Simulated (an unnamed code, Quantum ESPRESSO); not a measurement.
# AlP [001], zinc blende: uniaxial strain and lateral response

The c axis is held at a set length while the cell relaxes sideways. How do the lateral strain and the stress follow? The strained cell has c along the load; unstrained it is a = 3.8680 Å, b = 3.8680 Å, c = 5.4702 Å, α = 90.00°, β = 90.00°, γ = 90.00°, with 4 atoms.

Calculated with the unnamed code, PBEsol, PAW files of the set soft_1, cutoff 600 eV, Fermi–Dirac smearing 0.02 eV, k-mesh 7×7×5, no spin polarisation, no spin-orbit coupling.

Relaxed positions at 0 %:

```csv
atom,x,y,z
P,0.5000,0.0000,0.7500
P,0.0000,0.5000,0.2500
Al,0.0000,0.0000,0.0000
Al,0.5000,0.5000,0.5000
```

```csv
ε_c (%),a (Å),c (Å),ε_a (%),"σ (GPa, tension positive)"
−3,3.9093,5.3061,1.068,−2.25
−2,3.8954,5.3608,0.708,−1.53
−1,3.8817,5.4155,0.354,−0.77
0,3.8680,5.4702,0.000,0.02
2,3.8427,5.5796,−0.654,1.78
3,3.8304,5.6343,−0.972,2.71
```

**Question.** Fit both responses and give the free strain and the stress at +1 %, a row left out above.

Least squares with y = y0 + y1 ε + y2 ε² (ε in %) gives ε_a = 0.005 + (−0.3403) ε + (0.0049) ε² and σ = 0.03 + (0.827) ε + (0.023) ε² GPa. The linear terms put the ratio of free to applied strain at −0.340 and the Young modulus at 83 GPa.

At +1 % the free strain comes out as −0.330 %. The run itself gives −0.327 %, so the estimate misses by 0.003 %; the fitted rows themselves lie up to 0.005 % off the law.

The stress comes out as 0.88 GPa. The run itself gives 0.89 GPa, so the estimate misses by 0.01 GPa, a rounding's worth.

Along a cube axis ν = C12/(C11 + C12) and Y = (C11 − C12)(C11 + 2C12)/(C11 + C12), so C11 = Y(1 − ν)/[(1 + ν)(1 − 2ν)] = 127 GPa and C12 = 66 GPa.

The positive ε² term means that the crystal stiffens in tension.

The same fit over all rows at other levels or in other programs gives the strain ratio = −0.339 with PBEsol (Quantum ESPRESSO, GBRV).

Measured cost of this study's runs, whether or not they are used above (PBEsol, AlP), on shared hosts:

| program | run | atoms | k-mesh | cutoff | hardware | runs | wall time |
| --- | --- | --- | --- | --- | --- | --- | --- |
| unnamed code | cell relaxation | 2 | 9×9×9 | 600 eV | 4 threads of Arm Neoverse V2 | 1 | 2.2 s |
| unnamed code | cell relaxation and bands | 4 | 7×7×5 | 600 eV | 4 threads of Arm Neoverse V2 | 7 | 5.3 to 7.5 s each |

[Logs are printed without paths, hosts, clocks, repeated set-up lines and the standing remarks that a program may print on its own settings, such as how far it seeks lower states.]

[This study's Quantum ESPRESSO runs used version 7.5.]
